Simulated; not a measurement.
# InCl3 monolayer in a perpendicular field

Wanted: the out-of-plane response of the InCl3 monolayer. A positive field points along +c.

Program: an electronic-structure code. Level of theory: plane-wave DFT, PBE-D4, built-in PAW, in the first sound run; inputs show where later runs differ. Results are calculated unless marked as measured.

This is a report of a sequence of runs, with most program output left out.

## Step 1: Starting point

The cell holds 8 atoms: 6 Cl and 2 In. Cell: a = 6.052 Å, b = 6.052 Å, c = 36.559 Å, α = 90.0°, β = 90.0°, γ = 120.0°. Vacuum lies along c.

## Step 2: Relaxing the slab

The starting cell is a guess, so the in-plane lattice and the atoms are relaxed first, with the slab cut off from its images along the normal.

The input, input.yaml:

```yaml
crystal:
  lattice:
    - [6.0515, 0.0, 0.0]
    - [-3.02575, 5.240752731, 0.0]
    - [0.0, 0.0, 36.5594840013]
  atoms:
    - { symbol: Cl, position: [0.64, 0.0, 0.4622603535] }
    - { symbol: Cl, position: [0.0, 0.64, 0.4622603535] }
    - { symbol: Cl, position: [0.36, 0.36, 0.4622603535] }
    - { symbol: In, position: [0.3333333333, 0.6666666667, 0.5] }
    - { symbol: In, position: [0.6666666667, 0.3333333333, 0.5] }
    - { symbol: Cl, position: [0.36, 0.0, 0.5377396465] }
    - { symbol: Cl, position: [0.0, 0.36, 0.5377396465] }
    - { symbol: Cl, position: [0.64, 0.64, 0.5377396465] }
  periodic: [true, true, false]
kpoints:
  mp_grid: { grid: [6, 6, 1] }
hamiltonian:
  xc: pbe
  dispersion: d4
scf:
  occupations: { method: fermi_dirac, width: 0.05 }
  convergence: { dr2_threshold: 1.0e-09 }
relax:
  f_tol: 0.004
  max_steps: 90
  cell: {}
output:
  write_potential: true
  write_density: true
  volumetric_format: npy
```

On the command line:

```bash
$ dft run input.yaml --threads 4 --pin off --max-ram 6144MiB --backend cpu --events-out ev --progress --plain --runs-dir out
```

Wall time 24 s (4 threads of Intel Xeon 6975P-C (Granite Rapids), shared host); peak memory 2.2 GiB; 93 s of CPU time.

The steps of the relaxation:

| step | energy less that of the first step (eV) | largest force component (eV/Å) | volume (Å³) |
| --- | --- | --- | --- |
| 1 | 0.0000 | 1.9553 | 1159.46 |
| 2 | -1.5244 | 0.1884 | 1227.80 |
| 3 | -1.6177 | 0.0673 | 1283.14 |
| 4 | -1.6364 | 0.0298 | 1314.73 |
| 5 | -1.6370 | 0.0043 | 1320.58 |
| 6 | -1.6370 | 0.0001 | 1320.70 |
| 7* | -1.6416 | 0.0007 | 1320.70 |

Relaxation steps marked * repeat the geometry before them on a plane-wave basis chosen anew for their cell, so energy and pressure can jump there.

The run keeps the 12 symmetry operations that it works with, so distortions that break them were not tested.

| cell as run | before | after | change |
| --- | --- | --- | --- |
| a (Å) | 6.052 | 6.459 | +6.7 % |
| b (Å) | 6.052 | 6.459 | +6.7 % |

The atoms that moved most (Å, along periodic axes as changes of fractional coordinates times the final cell, across vacuum about the mean position):

| atom | dx | dy | dz | length |
| --- | --- | --- | --- | --- |
| Cl3 | -0.023 | -0.040 | -0.077 | 0.090 |
| Cl1 | 0.046 | 0.000 | -0.077 | 0.090 |
| Cl2 | -0.023 | 0.040 | -0.077 | 0.090 |
| Cl7 | 0.023 | -0.040 | 0.077 | 0.090 |
| Cl6 | -0.046 | 0.000 | 0.077 | 0.090 |
| Cl8 | 0.023 | 0.040 | 0.077 | 0.090 |

This step gave:

* gap on the k-mesh: 3.867 eV

The lattice constant a goes from 6.052 to 6.459 Å.

## Step 3: Atoms held, field 0

A sawtooth potential applies the field, turning back in the middle of the vacuum. With the dipole correction the typed value is the field outside the slab. The induced dipole is small, so the SCF threshold is tight.

The cell differs from the one that the last finished run ended in (c 36.559 → 20.914 Å).

The input, input.yaml:

```yaml
crystal:
  lattice:
    - [6.4585852738, 0.0, 0.0]
    - [-3.2292926369, 5.5932989197, 0.0]
    - [0.0, 0.0, 20.9136848126]
  atoms:
    - { symbol: Cl, position: [0.6471219803, 0.0, 0.4303402332] }
    - { symbol: Cl, position: [0.0, 0.6471219803, 0.4303402332] }
    - { symbol: Cl, position: [0.3528780197, 0.3528780197, 0.4303402332] }
    - { symbol: In, position: [0.3333333333, 0.6666666667, 0.5] }
    - { symbol: In, position: [0.6666666667, 0.3333333333, 0.5] }
    - { symbol: Cl, position: [0.3528780197, 0.0, 0.5696597668] }
    - { symbol: Cl, position: [0.0, 0.3528780197, 0.5696597668] }
    - { symbol: Cl, position: [0.6471219803, 0.6471219803, 0.5696597668] }
kpoints:
  mp_grid: { grid: [12, 12, 1] }
  band_path:
    path: [[0, 0, 0], [0.5, 0, 0], [0.33333333, 0.33333333, 0], [0, 0, 0]]
    npoints: 16
hamiltonian:
  xc: pbe
  dispersion: d4
scf:
  occupations: { method: fermi_dirac, width: 0.02585 }
  convergence: { dr2_threshold: 1.0e-10 }
efield:
  axis: 3
  dipole_correction: true
  ramp_position: 0.97
  ramp_width: 0.06
  amplitude: 0
output:
  dos: { projected: true, e_range: [-6, 5] }
  bader: true
  write_potential: true
  write_density: true
  volumetric_format: npy
  elf: true
```

It took 23 s on 4 threads; peak memory 1.8 GiB; 92 s of CPU time.

This step gave:

```
gap on the k-mesh                  : 3.857 eV
dipole along the normal            : -4.36e-7 e·Å
gap along the path                 : 3.856 eV
smallest direct gap along the path : 3.875 eV
ionisation energy, upper face      : 8.156 eV
electron affinity, upper face      : 4.300 eV
gap, the smaller of path and mesh  : 3.856 eV
```

Running mean over a fixed 2.8 Å (it still follows the layers) of the planar mean; the ramp of the sawtooth is left out. Electron's electrostatic potential energy less the Fermi level against z:

| z (Å) | electron's electrostatic potential energy less the Fermi level (eV) |
| --- | --- |
| 3.0 | 6.18 |
| 3.5 | 6.18 |
| 4.0 | 6.18 |
| 4.5 | 6.18 |
| 5.0 | 6.18 |
| 5.5 | 6.18 |
| 6.0 | 6.17 |
| 6.5 | 6.09 |
| 7.0 | 5.67 |
| 7.5 | 4.22 |
| 8.0 | 2.28 |
| 8.5 | 0.703 |
| 9.0 | -0.960 |
| 9.5 | -2.55 |
| 10.0 | -3.23 |
| 10.5 | -3.27 |
| 11.0 | -3.20 |
| 11.5 | -2.32 |
| 12.0 | -0.658 |
| 12.5 | 0.963 |
| 13.0 | 2.60 |
| 13.5 | 4.54 |
| 14.0 | 5.80 |
| 14.5 | 6.12 |
| 15.0 | 6.17 |
| 15.5 | 6.18 |
| 16.0 | 6.18 |
| 16.5 | 6.18 |
| 17.0 | 6.18 |
| 17.5 | 6.18 |
| 18.0 | 6.18 |

The density of states has structure finer than the step of the table below, so its rows give means over 0.5 eV, whole bins alone (the curve runs from -6 to 3.87 eV). Peaks (eV: height): -3.88: 29.6, -2.58: 28.3, -2.47: 55.9, -2.36: 28.3, -2.25: 33.1, -2.09: 46.7, -2.00: 42.2.

Density of states against energy, zero at the Fermi level of the run, which the smearing sets inside the gap; means over each step:

| energy (eV) | density of states (states/eV a cell) |
| --- | --- |
| -5.5 | 0.0172 |
| -5.0 | 0.0716 |
| -4.5 | 8.39 |
| -4.0 | 7.72 |
| -3.5 | 5.04 |
| -3.0 | 7.61 |
| -2.5 | 21.5 |
| -2.0 | 13.9 |
| -1.5 | 0 |
| -1.0 | 0 |
| -0.5 | 0 |
| 0.0 | 0 |
| 0.5 | 0 |
| 1.0 | 0 |
| 1.5 | 0 |
| 2.0 | 3.73 |
| 2.5 | 3.72 |
| 3.0 | 0 |

Projected DOS per atom over height of the atomic layer and energy from the Fermi level. Layers: Cl3 In2 Cl3 from below.

Ten even steps from '_' (0.00 states/eV) to '@' (3.94 states/eV), each cell a mean:
```
______
______
______
..++..
______
______
______
______
______
______
______
______
______
@@__@@
##__##
::__::
::__::
::..::
::..::
______
______
......
```
Columns: height of the atomic layer (Å) from 9 to 11.9; rows upwards: energy from the Fermi level (eV) from -5.96 to 3.85.

The electronic bands at the labelled points (eV, zero at the Fermi level of the run, which the smearing sets inside the gap):

| point | band 31 | band 32 | band 33 | band 34 | band 35 | band 36 | band 37 | band 38 |
| --- | --- | --- | --- | --- | --- | --- | --- | --- |
| Γ | -2.10 | -2.10 | -1.99 | -1.99 | 1.88 | 2.34 | 4.62 | 5.80 |
| halfway | -2.22 | -2.16 | -2.06 | -2.03 | 2.14 | 2.31 | 5.13 | 5.59 |
| M | -2.23 | -2.21 | -2.12 | -2.00 | 2.16 | 2.38 | 5.29 | 5.61 |
| halfway | -2.27 | -2.10 | -2.09 | -1.98 | 2.19 | 2.33 | 5.27 | 5.31 |
| K | -2.31 | -2.09 | -1.99 | -1.99 | 2.24 | 2.24 | 5.20 | 5.20 |
| halfway | -2.25 | -2.15 | -2.10 | -1.98 | 2.19 | 2.29 | 5.15 | 5.63 |
| Γ | -2.10 | -2.10 | -1.99 | -1.99 | 1.88 | 2.34 | 4.62 | 5.80 |

Electrostatic potential energy in the ca plane at fractional y = 0.333, with atoms of Cl and In within 0.2 Å of it. With pseudopotentials it is smooth inside the atoms' cores, unlike the true potential.

Ten even steps from '0' (-43 eV) to '9' (3 eV), each cell a mean:
```
99999999999999999999999998300059999999999999
99999999999999999999999888621379999999999999
99999999999999999999988767777899999999999999
99999999999999999999985213688999999999999999
99999999999999999999872000378999999999999999
99999999999999999999861000268999999999999999
99999999999999999999873000378999999999999999
99999999999999999999886323689999999999999999
99999999999999999997677777899999999999999999
99999999999999999962026889999999999999999999
99999999999999999840004899999999999999999999
99999999999999999840004899999999999999999999
99999999999999999973137999999999999999999999
99999999999999999998789999999999999999999999
99999999999999999999999999877799999999999999
99999999999999999999999999620279999999999999
99999999999999999999999998300049999999999999
```
Columns run along c (16.0 Å, from fractional 0.08 to 0.85 of the cell; values clipped at the 3rd and 97th percentile), rows up along a (6.5 Å). Atoms in or near the plane, at fractional coordinates: Cl at (0.43, 0.35), In at (0.50, 0.67), Cl at (0.57, 0.00).

ELF in the ca plane at fractional y = 0.333, with atoms of Cl and In within 0.2 Å of it. It is the smooth field of the valence electrons, not physical close to the nuclei.

Ten even steps from '0' (0.00) to '9' (0.89), each cell a mean:
```
00000000000000000000000038975899631000000000
00000000000000000000000026999998520000000000
00000000000000000000001112588875310000000000
00000000000000000000012222234431000000000000
00000000000000000000012000211000000000000000
00000000000000000000012000210000000000000000
00000000000000000001112101210000000000000000
00000000000000001245532222110000000000000000
00000000000000014689985211100000000000000000
00000000000000136899898620000000000000000000
00000000000000137998579730000000000000000000
00000000000000136998689730000000000000000000
00000000000000125899999610011100000000000000
00000000000000013578987301356542100000000000
00000000000000000235542004899986310000000000
00000000000000000000000027999998520000000000
00000000000000000000000038975899631000000000
```
Columns run along c (16.0 Å, from fractional 0.08 to 0.85 of the cell), rows up along a (6.5 Å). Atoms in or near the plane, at fractional coordinates: Cl at (0.43, 0.35), In at (0.50, 0.67), Cl at (0.57, 0.00).

Valence density in the ca plane at fractional y = 0.333, with atoms of Cl and In within 0.2 Å of it. It is the smooth field of the valence electrons, not physical close to the nuclei.

Ten steps, logarithmic in the rise over the least value, from '0' (0 e/Å³) to '9' (12 e/Å³), each cell a mean:
```
00000000000000000000000013554542000000000000
00000000000000000000000112455531000000000000
00000000000000000000011223333321000000000000
00000000000000000000113565322100000000000000
00000000000000000000125897521000000000000000
00000000000000000000136998521000000000000000
00000000000000000000125787421000000000000000
00000000000000000011223554211000000000000000
00000000000000000123443222110000000000000000
00000000000000000245554211000000000000000000
00000000000000001255455310000000000000000000
00000000000000001255455310000000000000000000
00000000000000000235554210000000000000000000
00000000000000000123332100111100000000000000
00000000000000000001111001234321000000000000
00000000000000000000000012455542000000000000
00000000000000000000000013554552000000000000
```
Columns run along c (16.0 Å, from fractional 0.08 to 0.85 of the cell), rows up along a (6.5 Å). Atoms in or near the plane, at fractional coordinates: Cl at (0.43, 0.35), In at (0.50, 0.67), Cl at (0.57, 0.00).

The gap is 3.86 eV, with the valence edge 8.16 eV and the conduction edge 4.30 eV under the upper vacuum level.

## Step 4: Atoms held, field 0.03 V/Å

input.yaml, as its differences from that of step 3:

```diff
@@ -30,6 +30,4 @@
   ramp_width: 0.06
-  amplitude: 0
+  amplitude: 0.03
 output:
-  dos: { projected: true, e_range: [-6, 5] }
-  bader: true
   write_potential: true
@@ -37,2 +35 @@
   volumetric_format: npy
-  elf: true
```

The job ended after 15 s (4 threads; peak memory 1.6 GiB).

The dipole is 0.0241 e·Å, and the gap 3.855 eV.

## Step 5: Single point, field -0.03 V/Å

input.yaml, as its differences from that of step 4:

```diff
@@ -30,3 +30,3 @@
   ramp_width: 0.06
-  amplitude: 0.03
+  amplitude: -0.03
 output:
```

It took 15 s on 4 threads; peak memory 1.6 GiB; 57 s of CPU time.

The dipole is -0.0241 e·Å, and the gap 3.855 eV.

## Step 6: Atoms held, field 0.15 V/Å

input.yaml, as its differences from that of step 5:

```diff
@@ -30,3 +30,3 @@
   ramp_width: 0.06
-  amplitude: -0.03
+  amplitude: 0.15
 output:
```

It took 15 s on 4 threads; peak memory 1.6 GiB.

The dipole is 0.120 e·Å, and the gap 3.847 eV.

## Step 7: Single point, field 0.25 V/Å

input.yaml, as its differences from that of step 6:

```diff
@@ -30,3 +30,3 @@
   ramp_width: 0.06
-  amplitude: 0.15
+  amplitude: 0.25
 output:
```

The job ended after 15 s (4 threads; peak memory 1.6 GiB).

The dipole is 0.201 e·Å, and the gap 3.832 eV.

## Step 8: Single point, field -0.25 V/Å

input.yaml, as its differences from that of step 7:

```diff
@@ -30,4 +30,6 @@
   ramp_width: 0.06
-  amplitude: 0.25
+  amplitude: -0.25
 output:
+  dos: { projected: true, e_range: [-6, 5] }
+  bader: true
   write_potential: true
@@ -35 +37,2 @@
   volumetric_format: npy
+  elf: true
```

It took 25 s on 4 threads; peak memory 1.8 GiB; 98 s of CPU time.

The dipole is -0.201 e·Å, and the gap 3.832 eV.

## Step 9: Response, atoms held

This step: plane-wave DFT, PBE-D4, built-in PAW; response to a field along the normal, atoms held.

The dipoles give the slope, and the difference of two potentials shows where the field is screened.

Numbers from this step:

| Property | Result |
| --- | --- |
| equivalent conductor thickness p/(ε₀AE) | 4.020 Å |
| distance between the outer atoms | 2.914 Å |

The dipole of the cell by applied field:

| applied field (V/Å) | dipole of the cell (e·Å) |
| --- | --- |
| -0.250 | -0.201 |
| -0.030 | -0.0241 |
| 0.000 | -4.4e-7 |
| 0.030 | 0.0241 |
| 0.150 | 0.120 |
| 0.250 | 0.201 |

Local field over the applied field, running mean. From the potentials at -0.03 and 0.03 V/Å; running mean over 2.5 Å. The local field over applied field by z:

| z (Å) | local field over applied field |
| --- | --- |
| 4.07 | 1.000 |
| 4.50 | 1.000 |
| 4.94 | 0.999 |
| 5.37 | 0.997 |
| 5.81 | 0.991 |
| 6.25 | 0.975 |
| 6.68 | 0.934 |
| 7.12 | 0.852 |
| 7.55 | 0.728 |
| 7.99 | 0.586 |
| 8.42 | 0.444 |
| 8.86 | 0.329 |
| 9.29 | 0.254 |
| 9.73 | 0.221 |
| 10.17 | 0.210 |
| 10.75 | 0.210 |
| 11.18 | 0.221 |
| 11.62 | 0.254 |
| 12.05 | 0.329 |
| 12.49 | 0.444 |
| 12.93 | 0.586 |
| 13.36 | 0.728 |
| 13.80 | 0.852 |
| 14.23 | 0.934 |
| 14.67 | 0.975 |
| 15.10 | 0.991 |
| 15.54 | 0.997 |
| 15.98 | 0.999 |
| 16.41 | 1.000 |
| 16.85 | 1.000 |

Electrons, planar mean, per unit field. Induced electron density against z:

| z (Å) | induced electron density (e/Å³ per V/Å) |
| --- | --- |
| 4.5 | 9.4e-7 |
| 5.0 | 3.9e-6 |
| 5.5 | 1.5e-5 |
| 6.0 | 5.6e-5 |
| 6.5 | 2.0e-4 |
| 7.0 | 6.2e-4 |
| 7.5 | 0.00171 |
| 8.0 | 0.00340 |
| 8.5 | 0.00271 |
| 9.0 | 8.2e-4 |
| 9.5 | -4.5e-4 |
| 10.0 | -0.00121 |
| 10.5 | 1.2e-4 |
| 11.0 | 0.00133 |
| 11.5 | 1.4e-4 |
| 12.0 | -0.00109 |
| 12.5 | -0.00310 |
| 13.0 | -0.00314 |
| 13.5 | -0.00145 |
| 14.0 | -5.1e-4 |
| 14.5 | -1.6e-4 |
| 15.0 | -4.5e-5 |
| 15.5 | -1.2e-5 |
| 16.0 | -3.0e-6 |
| 16.5 | -7.6e-7 |

The smaller of the gaps on the path and on the k-mesh, counted as 0 under 0.03 eV; in a wide-gap layer a fall can come from a state in the tilted vacuum. The gap by applied field:

| applied field (V/Å) | gap (eV) |
| --- | --- |
| -0.250 | 3.83 |
| -0.030 | 3.86 |
| 0.000 | 3.86 |
| 0.030 | 3.86 |
| 0.150 | 3.85 |
| 0.250 | 3.83 |

By hand: between -0.03 and 0.03 V/Å the dipole changes by 0.04815 e·Å, a slope of 0.8025 e·Å²/V. A perfect conductor of thickness t has p = ε₀AEt, so t = 180.95 × 0.8025 / 36.125 = 4.02 Å (e/ε₀ = 180.95 V·Å, A in Å²).

The induced dipole is that of a conductor 4.02 Å thick.

## Step 10: Relaxing in the field, field 0.1 V/Å

This step: plane-wave DFT, PBE-D4, built-in PAW.

Now the atoms may follow the field. A weak field makes forces of meV/Å to tens of meV/Å, so the force tolerance is set well below the usual one.

input.yaml, as its differences from that of step 8:

```diff
@@ -15,6 +15,3 @@
 kpoints:
-  mp_grid: { grid: [12, 12, 1] }
-  band_path:
-    path: [[0, 0, 0], [0.5, 0, 0], [0.33333333, 0.33333333, 0], [0, 0, 0]]
-    npoints: 16
+  mp_grid: { grid: [6, 6, 1] }
 hamiltonian:
@@ -30,6 +27,7 @@
   ramp_width: 0.06
-  amplitude: -0.25
+  amplitude: 0.1
+relax:
+  f_tol: 0.001
+  max_steps: 60
 output:
-  dos: { projected: true, e_range: [-6, 5] }
-  bader: true
   write_potential: true
@@ -37,2 +35 @@
   volumetric_format: npy
-  elf: true
```

Elapsed: 7.2 s, on 4 threads; peak memory 1.2 GiB.

No atom moved by 0.005 Å in the relaxation.

This step gave:

| Quantity | Value |
| --- | --- |
| gap on the k-mesh | 3.867 eV |
| dipole along the normal | 0.08832 e·Å |

The relaxation took 3 steps and lowered the energy by 4.0e-4 eV; the largest force on the free atoms ends at 1.6e-4 eV/Å.

The dipole is 0.0883 e·Å, and the gap on the mesh 3.867 eV.

## Step 11: Field on, atoms free, field -0.1 V/Å

The opposite sign, again from the field-free geometry; the difference of the two cancels what relaxes without a field.

input.yaml, as its differences from that of step 10:

```diff
@@ -27,3 +27,3 @@
   ramp_width: 0.06
-  amplitude: 0.1
+  amplitude: -0.1
 relax:
```

Run time: 7.2 s. Hardware: 4 threads; peak memory 1.2 GiB; 27 s of CPU time.

Hardly anything moved in the relaxation; the energy changed by under 0.2 meV an atom.

Numbers from this step:

| Quantity | Value |
| --- | --- |
| dipole along the normal | -0.08832 e·Å |

The relaxation took 3 steps and lowered the energy by 4.0e-4 eV; the largest force on the free atoms ends at 1.6e-4 eV/Å.

The dipole is -0.0883 e·Å, and the gap on the mesh 3.867 eV.

## Step 12: Response, atoms relaxed

This step: plane-wave DFT, PBE-D4, built-in PAW; response to a field along the normal, atoms relaxed.

The same analysis on the two relaxed runs holds the ionic part too; their mesh is coarser, so small differences from the held value can come from that.

Numbers from this step:

```
equivalent conductor thickness p/(ε₀AE) : 4.424 Å
```

The dipole of the cell by applied field:

| applied field (V/Å) | dipole of the cell (e·Å) |
| --- | --- |
| -0.1000 | -0.0883 |
| 0.1000 | 0.0883 |

Local field over the applied field, running mean. From the potentials at -0.1 and 0.1 V/Å; running mean over 2.5 Å. Table of local field over applied field by z:

| z (Å) | local field over applied field |
| --- | --- |
| 4.5 | 1.000 |
| 5.0 | 0.999 |
| 5.5 | 0.996 |
| 6.0 | 0.984 |
| 6.5 | 0.946 |
| 7.0 | 0.824 |
| 7.5 | 0.725 |
| 8.0 | 0.694 |
| 8.5 | 0.625 |
| 9.0 | 0.315 |
| 9.5 | 0.0811 |
| 10.0 | -0.143 |
| 10.5 | -0.154 |
| 11.0 | -0.112 |
| 11.5 | 0.116 |
| 12.0 | 0.369 |
| 12.5 | 0.663 |
| 13.0 | 0.698 |
| 13.5 | 0.733 |
| 14.0 | 0.853 |
| 14.5 | 0.957 |
| 15.0 | 0.987 |
| 15.5 | 0.997 |
| 16.0 | 0.999 |
| 16.5 | 1.000 |

Electrons, planar mean, per unit field. The induced electron density by z:

| z (Å) | induced electron density (e/Å³ per V/Å) |
| --- | --- |
| 4.07 | 3.3e-7 |
| 4.36 | 7.2e-7 |
| 4.79 | 2.0e-6 |
| 5.08 | 4.6e-6 |
| 5.52 | 1.6e-5 |
| 5.81 | 3.5e-5 |
| 6.10 | 7.5e-5 |
| 6.54 | 2.3e-4 |
| 6.83 | 4.6e-4 |
| 7.12 | 9.4e-4 |
| 7.55 | 0.00263 |
| 7.84 | 0.00506 |
| 8.28 | 0.0106 |
| 8.57 | 0.00736 |
| 8.86 | 7.6e-4 |
| 9.29 | -0.00609 |
| 9.59 | -0.0203 |
| 9.88 | -0.0402 |
| 10.31 | -0.0294 |
| 10.60 | 0.0294 |
| 11.04 | 0.0402 |
| 11.33 | 0.0203 |
| 11.62 | 0.00609 |
| 12.05 | -7.6e-4 |
| 12.34 | -0.00736 |
| 12.64 | -0.0106 |
| 13.07 | -0.00506 |
| 13.36 | -0.00263 |
| 13.80 | -9.4e-4 |
| 14.09 | -4.6e-4 |
| 14.38 | -2.3e-4 |
| 14.81 | -7.5e-5 |
| 15.10 | -3.5e-5 |
| 15.39 | -1.6e-5 |
| 15.83 | -4.6e-6 |
| 16.12 | -2.0e-6 |
| 16.56 | -7.2e-7 |
| 16.85 | -3.3e-7 |

The induced dipole is that of a conductor 4.42 Å thick.

[end of part 1 of 2]

[Logs are printed without paths, hosts, clocks, repeated set-up lines and the standing remarks that a program may print on its own settings, such as how far it seeks lower states.]

[Hosts, paths, dates, database ids (printed as entryN), source tags and the programs' standing remarks are cut or masked in the printed files.]

[Maps of the electrostatic potential energy from the program leave out the sawtooth potential of an applied field or a dipole correction, so their vacuum need not be flat; planar profiles and work functions include it.]

[The density of states shown here was stored with 400 of the rows of the run's finer table, so its peaks can read low, often by over a quarter, or be missed, and its means over a window can be off by a tenth or more.]
